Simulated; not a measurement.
### How settings change the result for Al(111)/Mo(100) interface (82 atoms)

The cell holds 82 atoms: 40 Al and 42 Mo. Its edges and angles: a = 13.050 Å, b = 11.401 Å, c = 9.731 Å, α = 90.0°, β = 90.0°, γ = 109.4°. It derives from Al and Mo. fcc Al(111), 2 repeat layers, 20 surface cells, strained -0.56 and -0.47 %; bcc Mo(100), 3 layers, 14 cells, +0.57 and +0.48 %; outer planes 2.58 A apart and 2.57 A at the second interface of the periodic stack; minimised with a classical potential (cell length normal to the plane free). Regions: Al, 40 atoms (40 Al); Mo, 42 atoms (42 Mo). The structure's axis is c.

* method: Kohn-Sham DFT, PBE, PAW (set soft_2), plane waves (and 2 further levels or steps)
* program: unnamed code
* settings of one run: cutoff 420 eV, 2×2×2 k-mesh, Fermi-Dirac occupations, smearing width 0.1 eV, threads 4, repeats 1×1×1, PAW set soft 2
* cost: 7 runs, 40 min in all on 4 threads of Arm Neoverse V2, shared host (the runs of this entry)
* notes: The program’s warnings: slots ram shed and structure snapped to symmetry. 168 levels are partly filled, by over 2 % (on the run’s k-points), as in a metal. The host structure and its lattice constant were typed by rule, without a check against the phase diagram.
* free energy per atom: -2800.5674 eV/atom
* density: 6.212 g/cm³
* pressure: -0.6597 GPa
* r.m.s. force component: 0.2976 eV/Å
* wall time of the 7 DFT runs: 40 min

Tightening the reference moves its forces by 0.0012 % with the preset high at the same cutoff, within the tolerance. No finished run tests a higher cutoff or a denser k-mesh on its own, so convergence there is open, and in a cell without a clear gap sampling can be the largest error. Of the other numerical variants, cutoff 300 eV (4.0 %), cutoff 250 eV (9.8 %) and Γ point alone (40 %) lie over 1 %. Among the changes of functional, dispersion, potentials or spin set against this reference, r2SCAN+rVV10 (500 eV) moves the forces most, by 50 meV/Å r.m.s. (17 %).

[Hosts, paths, dates, database ids (printed as entryN), source tags and the programs' standing remarks are cut or masked in the printed files.]
